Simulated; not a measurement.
Entries from a set of simulations; values are calculated unless marked as measured.

### Lu3Au, from a guessed structure to a relaxed one

It takes space group P4/mmm (No. 123, tetragonal). Conventional cell: a = 3.114 Å, b = 3.114 Å, c = 12.366 Å, α = 90.00°, β = 90.00°, γ = 90.00°. Au has 2 Lu at 2.79 Å and 4 Au at 3.11 Å nearest. Nearest to Lu lie 1 Au at 2.79 Å and 5 Lu at 3.11 to 3.40 Å. Nearest to Lu lie 6 Lu at 3.11 to 3.40 Å. Farther neighbours are not listed.

```xyz
4
Lattice="3.1135 0.0000 0.0000 0.0000 3.1135 0.0000 0.0000 0.0000 12.3657" Properties=species:S:1:pos:R:3 pbc="T T T"
Au    0.0000    0.0000    0.0000
Lu    0.0000    0.0000    9.5779
Lu    0.0000    0.0000    6.1828
Lu    0.0000    0.0000    2.7878
```

* method: DFT, PBE, plane-wave PAW, files of the set soft_1, scalar-relativistic, no spin, cell and ions relaxed at zero pressure; PAW set soft_1
* program: unnamed code
* settings: cutoff 420 eV, 8×8×3 k-mesh, Fermi-Dirac occupations, smearing width 0.05 eV, PAW set soft 1
* cost: 1 run, 26 s in all on 4 threads of Intel Xeon Platinum 8375C at 2.90GHz (Ice Lake), shared host (the runs of this entry)
* notes: Spin-orbit coupling is left out, which can matter for elements this heavy.
* space group, relaxed: P4/mmm
* conventional cell: a = 3.114, b = 3.114, c = 12.366 Å; α = 90.0°, β = 90.0°, γ = 90.0°
* volume per atom: 29.97 Å³ (guess 27.72)

Lu3Au relaxes to P4/mmm with a = 3.114, b = 3.114 and c = 12.366 Å. The guessed volume was 8 % too small.

## A hypothetical structure for Lu3Au

It takes space group Pm-3m (No. 221, cubic). Conventional cell: a = 4.616 Å, b = 4.616 Å, c = 4.616 Å, α = 90.00°, β = 90.00°, γ = 90.00°. Nearest to Au lie 12 Lu at 3.26 Å. Lu has 4 Au at 3.26 Å and 8 Lu at 3.26 Å nearest. Farther neighbours are not listed.

- method: DFT, PBE, plane-wave PAW, files of the set soft_1, scalar-relativistic, no spin, cell and ions relaxed at zero pressure; PAW set soft_1
- program: unnamed code
- settings: cutoff 420 eV, 6×6×6 k-mesh, Fermi-Dirac occupations, smearing width 0.05 eV, PAW set soft 1
- cost: 1 run, 9.6 s in all on 4 threads of Intel Xeon Platinum 8375C at 2.90GHz (Ice Lake), shared host (the runs of this entry)
- notes: Spin-orbit coupling is left out, which can matter for elements this heavy.
- space group, relaxed: Pm-3m
- conventional cell: a = 4.616, b = 4.616, c = 4.616 Å; α = 90.0°, β = 90.0°, γ = 90.0°
- volume per atom: 24.58 Å³ (guess 23.74)

Lu3Au relaxes to Pm-3m with a = 4.616, b = 4.616 and c = 4.616 Å. The guessed volume was 3 % too small.

## A hypothetical structure for Lu3Au

It takes space group Fm-3m (No. 225, cubic). Conventional cell: a = 7.346 Å, b = 7.346 Å, c = 7.346 Å, α = 90.00°, β = 90.00°, γ = 90.00°. Nearest to Au lie 8 Lu at 3.18 Å. Nearest to Lu lie 8 Lu at 3.18 Å. Nearest to Lu lie 4 Au at 3.18 Å and 4 Lu at 3.18 Å. Farther neighbours are not listed.

* method: DFT, PBE, plane-wave PAW, files of the set soft_1, scalar-relativistic, no spin, cell and ions relaxed at zero pressure; PAW set soft_1
* program: unnamed code
* settings: cutoff 420 eV, 6×6×6 k-mesh, Fermi-Dirac occupations, smearing width 0.05 eV, PAW set soft 1
* cost: 1 run, 5 s in all on 4 threads of Intel Xeon Platinum 8375C at 2.90GHz (Ice Lake), shared host (the runs of this entry)
* notes: Spin-orbit coupling is left out, which can matter for elements this heavy.
* space group, relaxed: Fm-3m
* conventional cell: a = 7.346, b = 7.346, c = 7.346 Å; α = 90.0°, β = 90.0°, γ = 90.0°
* volume per atom: 24.77 Å³ (guess 24.59)

Lu3Au relaxes to Fm-3m with a = 7.346, b = 7.346 and c = 7.346 Å. The guessed volume was near the relaxed one.

[Logs are printed without paths, hosts, clocks, repeated set-up lines and the standing remarks that a program may print on its own settings, such as how far it seeks lower states.]

[Hosts, paths, dates, database ids (printed as entryN), source tags and the programs' standing remarks are cut or masked in the printed files.]
